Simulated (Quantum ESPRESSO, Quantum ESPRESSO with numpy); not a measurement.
# Strain and the band edges of NaBeBr3 (invented, perovskite type), part 2 of 2

Aim: how do the band edges of NaBeBr3 (invented, perovskite type) move and split under small strains? The cell was relaxed beforehand at this level; its volume lies 8.7 % over that of the starting entry.

Quantum ESPRESSO 7.5; DFT PBE, scalar-relativistic, plane waves, GBRV ultrasoft pseudopotentials.

So far. Step 6 (Ground state of the strained cell: uniform, -1 %): The run ends at a pressure of 1.13 GPa. Step 8 (Ground state of the strained cell: along z, +1 %): The run ends at a pressure of -0.32 GPa.

## (10) Ground state of the strained cell: along z, -1 %

The same strain reversed: the difference of the two runs gives the linear term.

The cell differs from the one that the last finished run ended in (c 5.005 → 4.906 Å).

scf.in reads:

```
&control
   calculation = 'scf'
   prefix = 'x'
   outdir = './tmp'
   pseudo_dir = './pseudo'
   tprnfor = .true.
   tstress = .true.
/
&system
   ibrav = 0
   nat = 5
   ntyp = 3
   ecutwfc = 45.0
   ecutrho = 270.0
   occupations = 'fixed'
   nbnd = 19
/
&electrons
   conv_thr = 1.0d-10
   mixing_beta = 0.7
   electron_maxstep = 100
/
ATOMIC_SPECIES
 Na     22.9898  Na.upf
 Be      9.0122  Be.upf
 Br     79.9040  Br.upf
CELL_PARAMETERS angstrom
     4.955744342    0.000000000    0.000000000
     0.000000000    4.955744342    0.000000000
     0.000000000    0.000000000    4.906186899
ATOMIC_POSITIONS crystal
 Na     0.000000000   0.000000000   0.000000000
 Be     0.500000000   0.500000000   0.500000000
 Br     0.500000000   0.500000000   0.000000000
 Br     0.500000000   0.000000000   0.500000000
 Br     0.000000000   0.500000000   0.500000000
K_POINTS automatic
 4 4 4 0 0 0
```

Command:

```sh
OMP_NUM_THREADS=1 mpirun -n 4 pw.x -nk 4 -in scf.in > scf.out
```

Output:

```text
[banner, memory and clock lines left out]
Program PWSCF v.7.5

     Message from routine setup:
     using ibrav=0 with symmetry is DISCOURAGED, use correct ibrav instead

     G-vector sticks info

     bravais-lattice index     =            0
     lattice parameter (alat)  =       9.3650  a.u.
     unit-cell volume          =     813.1272 (a.u.)^3
     number of atoms/cell      =            5
     number of atomic types    =            3
     number of electrons       =        34.00
[...]
atom    5 type  3   force =     0.00000000    0.00000000    0.00000000

     Total force =     0.000000     Total SCF correction =     0.000000

     Computing stress (Cartesian axis) and pressure

          total   stress  (Ry/bohr**3)                   (kbar)     P=        3.74
   0.00002242   0.00000000   0.00000000            3.30        0.00        0.00
   0.00000000   0.00002242   0.00000000            0.00        3.30        0.00
   0.00000000   0.00000000   0.00003151            0.00        0.00        4.64

     XML data file, charge density, pseudopotentials, collected wavefunctions
[key lines of the parts left out:]
!    total energy              =    -264.45090105 Ry
convergence has been achieved in  11 iterations
```

It took 8.8 s on 4 MPI ranks of Intel Xeon 6975P-C (Granite Rapids), shared host; peak memory 0.16 GiB; 34 s of CPU time.

The run ends at a pressure of 0.37 GPa.

## (11) Strained cell: along z, -1 %

bands.in reads:

```
&control
  verbosity = 'high'
   calculation = 'bands'
   prefix = 'x'
   outdir = './tmp'
   pseudo_dir = './pseudo'
/
&system
  nbnd = 26
   ibrav = 0
   nat = 5
   ntyp = 3
   ecutwfc = 45.0
   ecutrho = 270.0
   occupations = 'fixed'
/
&electrons
  diago_full_acc = .true.
  diago_thr_init = 1.0d-9
   conv_thr = 1.0d-10
   mixing_beta = 0.7
   electron_maxstep = 100
/
ATOMIC_SPECIES
 Na     22.9898  Na.upf
 Be      9.0122  Be.upf
 Br     79.9040  Br.upf
CELL_PARAMETERS angstrom
     4.955744342    0.000000000    0.000000000
     0.000000000    4.955744342    0.000000000
     0.000000000    0.000000000    4.906186899
ATOMIC_POSITIONS crystal
 Na     0.000000000   0.000000000   0.000000000
 Be     0.500000000   0.500000000   0.500000000
 Br     0.500000000   0.500000000   0.000000000
 Br     0.500000000   0.000000000   0.500000000
 Br     0.000000000   0.500000000   0.500000000
K_POINTS crystal
 2
   0.000000000  0.000000000  0.000000000 1
   0.500000000  0.500000000  0.500000000 1
```

Command:

```sh
OMP_NUM_THREADS=1 mpirun -n 4 pw.x -nk 4 -in bands.in > bands.out
```

Output:

```text
[banner, memory and clock lines left out]
Program PWSCF v.7.5

     Atomic positions and unit cell read from directory:
     ./tmp/x.save/

     Message from routine setup:
     using ibrav=0 with symmetry is DISCOURAGED, use correct ibrav instead

     Message from routine divide_et_impera:
     suboptimal parallelization: some nodes have no k-points

     G-vector sticks info

     bravais-lattice index     =            0
     lattice parameter (alat)  =       9.3650  a.u.
     unit-cell volume          =     813.1272 (a.u.)^3
     number of atoms/cell      =            5
[...]
k = 0.0000 0.0000 0.0000 (  4107 PWs)   bands (ev):

   -98.4479 -48.1260 -20.0298 -20.0298 -20.0293 -11.4302 -10.0876 -10.0845
    -1.0890  -1.0594  -1.0594   2.2302   2.2302   2.2395   2.5820   2.6085
     2.6085   4.3512   6.6603  10.1946  10.2152  10.4432  10.4924  10.4924
    13.1158  13.1158

          k = 0.5000 0.5000 0.5051 (  4192 PWs)   bands (ev):

   -98.4479 -48.1259 -20.0304 -20.0304 -20.0299 -10.5736 -10.5296 -10.5296
    -3.0929   0.0310   0.0310   0.0676   2.3545   2.3705   3.3402   3.3767
     3.3767   7.0099   7.2297   7.2297   7.3360  11.9085  12.5924  12.7126
    12.7126  13.1009

     XML data file, pseudopotentials, collected wavefunctions
```

Wall time 2.6 s (4 MPI ranks); peak memory 0.15 GiB; 9.6 s of CPU time.

From the highest filled level of the list; bands 1 to 17 are filled. Levels at the listed points:

```tsv
k1	k2	k3	band 15 (eV)	band 16 (eV)	band 17 (eV)	band 18 (eV)	band 19 (eV)	band 20 (eV)
0	0	0	-0.7947	-0.7681	-0.7681	0.9745	3.284	6.818
0.5	0.5	0.5	-0.0365	0	0	3.633	3.853	3.853
```

## (12) Ground state of the strained cell: shear along [111], +1 %

A shear along [111] gives the trigonal potential and C44.

The cell differs from the one that the last finished run ended in (c 4.906 → 4.956 Å, α 90.0 → 88.8°, β 90.0 → 88.8°, γ 90.0 → 88.8°).

scf.in, as its differences from that of step 10:

```diff
@@ -27,5 +27,5 @@
 CELL_PARAMETERS angstrom
-     4.955744342    0.000000000    0.000000000
-     0.000000000    4.955744342    0.000000000
-     0.000000000    0.000000000    4.906186899
+     4.955744342    0.049557443    0.049557443
+     0.049557443    4.955744342    0.049557443
+     0.049557443    0.049557443    4.955744342
 ATOMIC_POSITIONS crystal
```

Command:

```sh
OMP_NUM_THREADS=1 mpirun -n 4 pw.x -nk 4 -in scf.in > scf.out
```

Output:

```text
[banner, memory and clock lines left out]
Program PWSCF v.7.5

     Message from routine setup:
     using ibrav=0 with symmetry is DISCOURAGED, use correct ibrav instead

     G-vector sticks info

     bravais-lattice index     =            0
     lattice parameter (alat)  =       9.3659  a.u.
     unit-cell volume          =     821.0958 (a.u.)^3
     number of atoms/cell      =            5
     number of atomic types    =            3
     number of electrons       =        34.00
[...]
atom    5 type  3   force =     0.00000000   -0.00000000    0.00000000

     Total force =     0.000000     Total SCF correction =     0.000000

     Computing stress (Cartesian axis) and pressure

          total   stress  (Ry/bohr**3)                   (kbar)     P=        0.49
   0.00000331  -0.00003472  -0.00003472            0.49       -5.11       -5.11
  -0.00003472   0.00000331  -0.00003472           -5.11        0.49       -5.11
  -0.00003472  -0.00003472   0.00000331           -5.11       -5.11        0.49

     XML data file, charge density, pseudopotentials, collected wavefunctions
[key lines of the parts left out:]
!    total energy              =    -264.45020309 Ry
convergence has been achieved in  10 iterations
```

Run time: 7.5 s. Hardware: 4 MPI ranks; peak memory 0.16 GiB.

The run ends at a pressure of 0.05 GPa.

## (13) Strained cell: shear along [111], +1 %

bands.in, as its differences from that of step 11:

```diff
@@ -28,5 +28,5 @@
 CELL_PARAMETERS angstrom
-     4.955744342    0.000000000    0.000000000
-     0.000000000    4.955744342    0.000000000
-     0.000000000    0.000000000    4.906186899
+     4.955744342    0.049557443    0.049557443
+     0.049557443    4.955744342    0.049557443
+     0.049557443    0.049557443    4.955744342
 ATOMIC_POSITIONS crystal
```

Command:

```sh
OMP_NUM_THREADS=1 mpirun -n 4 pw.x -nk 4 -in bands.in > bands.out
```

Output:

```text
[banner, memory and clock lines left out]
Program PWSCF v.7.5

     Atomic positions and unit cell read from directory:
     ./tmp/x.save/

     Message from routine setup:
     using ibrav=0 with symmetry is DISCOURAGED, use correct ibrav instead

     Message from routine divide_et_impera:
     suboptimal parallelization: some nodes have no k-points

     G-vector sticks info

     bravais-lattice index     =            0
     lattice parameter (alat)  =       9.3659  a.u.
     unit-cell volume          =     821.0958 (a.u.)^3
     number of atoms/cell      =            5
[...]
k = 0.0000 0.0000 0.0000 (  4151 PWs)   bands (ev):

   -98.5756 -48.2260 -20.1306 -20.1288 -20.1288 -11.4791 -10.1660 -10.1660
    -1.1869  -1.0748  -1.0748   2.0800   2.0800   2.2514   2.3994   2.5872
     2.5872   4.2356   6.5469  10.0776  10.0776  10.4107  10.4453  10.4453
    13.0098  13.0098

          k = 0.4902 0.4902 0.4902 (  4182 PWs)   bands (ev):

   -98.5756 -48.2260 -20.1312 -20.1294 -20.1294 -10.6733 -10.5826 -10.5826
    -3.1266  -0.0429   0.0109   0.0109   2.2623   2.2623   3.2556   3.2792
     3.2792   6.9294   7.1285   7.1285   7.2140  11.6930  12.4577  12.6226
    12.6226  12.8184

     XML data file, pseudopotentials, collected wavefunctions
```

Wall time 2.5 s (4 MPI ranks); peak memory 0.15 GiB; 8.9 s of CPU time.

From the highest filled level of the list; bands 1 to 17 are filled. Levels at the listed points:

```tsv
k1	k2	k3	band 15 (eV)	band 16 (eV)	band 17 (eV)	band 18 (eV)	band 19 (eV)	band 20 (eV)
0	0	0	-0.8798	-0.692	-0.692	0.9564	3.268	6.798
0.5	0.5	0.5	-0.0236	0	0	3.65	3.849	3.849
```

## (14) Ground state of the strained cell: shear along [111], -1 %

The opposite sign, so that central differences cancel the even orders.

The cell differs from the one that the last finished run ended in (α 88.8 → 91.1°, β 88.8 → 91.1°, γ 88.8 → 91.1°).

scf.in, as its differences from that of step 12:

```diff
@@ -27,5 +27,5 @@
 CELL_PARAMETERS angstrom
-     4.955744342    0.049557443    0.049557443
-     0.049557443    4.955744342    0.049557443
-     0.049557443    0.049557443    4.955744342
+     4.955744342   -0.049557443   -0.049557443
+    -0.049557443    4.955744342   -0.049557443
+    -0.049557443   -0.049557443    4.955744342
 ATOMIC_POSITIONS crystal
```

Command:

```sh
OMP_NUM_THREADS=1 mpirun -n 4 pw.x -nk 4 -in scf.in > scf.out
```

Output:

```text
[banner, memory and clock lines left out]
Program PWSCF v.7.5

     Message from routine setup:
     using ibrav=0 with symmetry is DISCOURAGED, use correct ibrav instead

     G-vector sticks info

     bravais-lattice index     =            0
     lattice parameter (alat)  =       9.3659  a.u.
     unit-cell volume          =     821.0925 (a.u.)^3
     number of atoms/cell      =            5
     number of atomic types    =            3
     number of electrons       =        34.00
[...]
atom    5 type  3   force =    -0.00000000    0.00000000   -0.00000000

     Total force =     0.000000     Total SCF correction =     0.000000

     Computing stress (Cartesian axis) and pressure

          total   stress  (Ry/bohr**3)                   (kbar)     P=        0.48
   0.00000327   0.00003353   0.00003353            0.48        4.93        4.93
   0.00003353   0.00000327   0.00003353            4.93        0.48        4.93
   0.00003353   0.00003353   0.00000327            4.93        4.93        0.48

     XML data file, charge density, pseudopotentials, collected wavefunctions
[key lines of the parts left out:]
!    total energy              =    -264.45021032 Ry
convergence has been achieved in  10 iterations
```

The job ended after 7.3 s (4 MPI ranks; peak memory 0.16 GiB; 28 s of CPU time).

The run ends at a pressure of 0.05 GPa.

## (15) Strained cell: shear along [111], -1 %

bands.in, as its differences from that of step 13:

```diff
@@ -28,5 +28,5 @@
 CELL_PARAMETERS angstrom
-     4.955744342    0.049557443    0.049557443
-     0.049557443    4.955744342    0.049557443
-     0.049557443    0.049557443    4.955744342
+     4.955744342   -0.049557443   -0.049557443
+    -0.049557443    4.955744342   -0.049557443
+    -0.049557443   -0.049557443    4.955744342
 ATOMIC_POSITIONS crystal
```

Command:

```sh
OMP_NUM_THREADS=1 mpirun -n 4 pw.x -nk 4 -in bands.in > bands.out
```

Output:

```text
[banner, memory and clock lines left out]
Program PWSCF v.7.5

     Atomic positions and unit cell read from directory:
     ./tmp/x.save/

     Message from routine setup:
     using ibrav=0 with symmetry is DISCOURAGED, use correct ibrav instead

     Message from routine divide_et_impera:
     suboptimal parallelization: some nodes have no k-points

     G-vector sticks info

     bravais-lattice index     =            0
     lattice parameter (alat)  =       9.3659  a.u.
     unit-cell volume          =     821.0925 (a.u.)^3
     number of atoms/cell      =            5
[...]
k = 0.0000 0.0000 0.0000 (  4151 PWs)   bands (ev):

   -98.5756 -48.2261 -20.1300 -20.1300 -20.1286 -11.4790 -10.1660 -10.1660
    -1.1485  -1.1485  -1.0392   2.0499   2.1654   2.1654   2.4940   2.4940
     2.6165   4.2356   6.5469  10.0745  10.0745  10.4034  10.4525  10.4525
    12.9852  13.0413

          k = 0.5103 0.5103 0.5103 (  4176 PWs)   bands (ev):

   -98.5756 -48.2260 -20.1305 -20.1305 -20.1291 -10.6428 -10.6428 -10.5529
    -3.1266  -0.0265  -0.0265   0.0324   2.2620   2.2620   3.2678   3.2678
     3.2785   6.9266   7.1026   7.1857   7.1857  11.6947  12.5124  12.5124
    12.6783  12.8928

     XML data file, pseudopotentials, collected wavefunctions
```

Run time: 2.5 s. Hardware: 4 MPI ranks; peak memory 0.15 GiB.

From the highest filled level of the list; bands 1 to 17 are filled. Levels at the listed points:

```tsv
k1	k2	k3	band 15 (eV)	band 16 (eV)	band 17 (eV)	band 18 (eV)	band 19 (eV)	band 20 (eV)
0	0	0	-0.7845	-0.7845	-0.662	0.9571	3.268	6.796
0.5	0.5	0.5	-0.0107	-0.0107	0	3.648	3.824	3.907
```

## (16) Deformation potentials

Levels of different cells share no zero. Differences between bands need none; single edges are taken against the potential at the nuclei and a deep semicore band.

This step: DFT PBE, scalar-relativistic, plane waves, GBRV ultrasoft pseudopotentials (Quantum ESPRESSO with numpy post-processing).

Numbers from this step:

```yaml
bulk_modulus: 34.8 GPa
conduction_volume_potential: 1.291 eV, from the deepest semicore band
valence_volume_potential: 2.297 eV, from the deepest semicore band
c11: 42.9 GPa
c12: 30.6 GPa
c44: 25.1 GPa
effective_acoustic_potentials: 1.29 eV, electrons, as the scattering model takes them: the volume part, with a shear part where a uniaxial potential or b and d were obtained; below cubic symmetry the r.m.s. over the strain directions that were run, each counted once
volume_deformation_potential_of_the_gap: -1.006 eV, dE_gap/dlnV
pressure_coefficient_of_the_gap: 29 meV/GPa
```

Central differences at +-0.01; hydro per unit volume strain; trig: xy = yz = xz; mean over a degenerate set; potential at the nuclei: smooth potential under a Gaussian of 0.2 Å, mean over atoms; neither reference gives absolute potentials. Deformation, by row:

```tsv
strain	band	point	kx (Å⁻¹)	ky (Å⁻¹)	kz (Å⁻¹)	dE/d(strain), from the electrostatic potential at the nuclei (eV)	the same from the deepest semicore band (eV)	lowest branch less the mean (eV)	highest branch less the mean (eV)
hydro	conduction	Γ	0	0	0	-1.645	1.291	-	-
hydro	valence	R	-0.634	-0.634	-0.634	-0.639	2.297	0	0
zz	conduction	Γ	0	0	0	-1.652	1.285	-	-
zz	valence	R	-0.634	-0.634	-0.634	-0.636	2.301	-1.217	2.434
trig	conduction	Γ	0	0	0	0	0.002	-	-
trig	valence	R	-0.634	-0.634	-0.634	-0.003	-0.001	-1.145	0.573
```

One per cent more volume, by uniform scaling, moves the gap of 0.98 eV by -10 meV.

## (17) Results

```yaml
bulk_modulus: 34.8 GPa
conduction_volume_potential: 1.291 eV, from the deepest semicore band
valence_volume_potential: 2.297 eV, from the deepest semicore band
c11: 42.9 GPa
c12: 30.6 GPa
c44: 25.1 GPa
effective_acoustic_potentials: 1.29 eV, electrons, as the scattering model takes them: the volume part, with a shear part where a uniaxial potential or b and d were obtained; below cubic symmetry the r.m.s. over the strain directions that were run, each counted once
volume_deformation_potential_of_the_gap: -1.006 eV, dE_gap/dlnV
pressure_coefficient_of_the_gap: 29 meV/GPa
```

**Reading.** The gap changes by -1.01 eV per unit of uniform volume strain, and by 29 meV per GPa of hydrostatic pressure. Uniform shrinking of the cell opens the gap. Differences between bands need no reference. Shifts of a single edge depend on the reference, and neither one used here is absolute. Spin–orbit coupling is left out, which can shift and split bands of the heavier elements. The structure was built on a prototype and is not known to exist; its stability against other structures was not tested. A zone-centre mode is imaginary: this structure is unstable and would distort.

[Launcher and loader lines and one remark on files are left out of these logs.]

[Logs are printed without paths, hosts, clocks, repeated set-up lines and the standing remarks that a program may print on its own settings, such as how far it seeks lower states.]

[Hosts, paths, dates, database ids (printed as entryN), source tags and the programs' standing remarks are cut or masked in the printed files.]
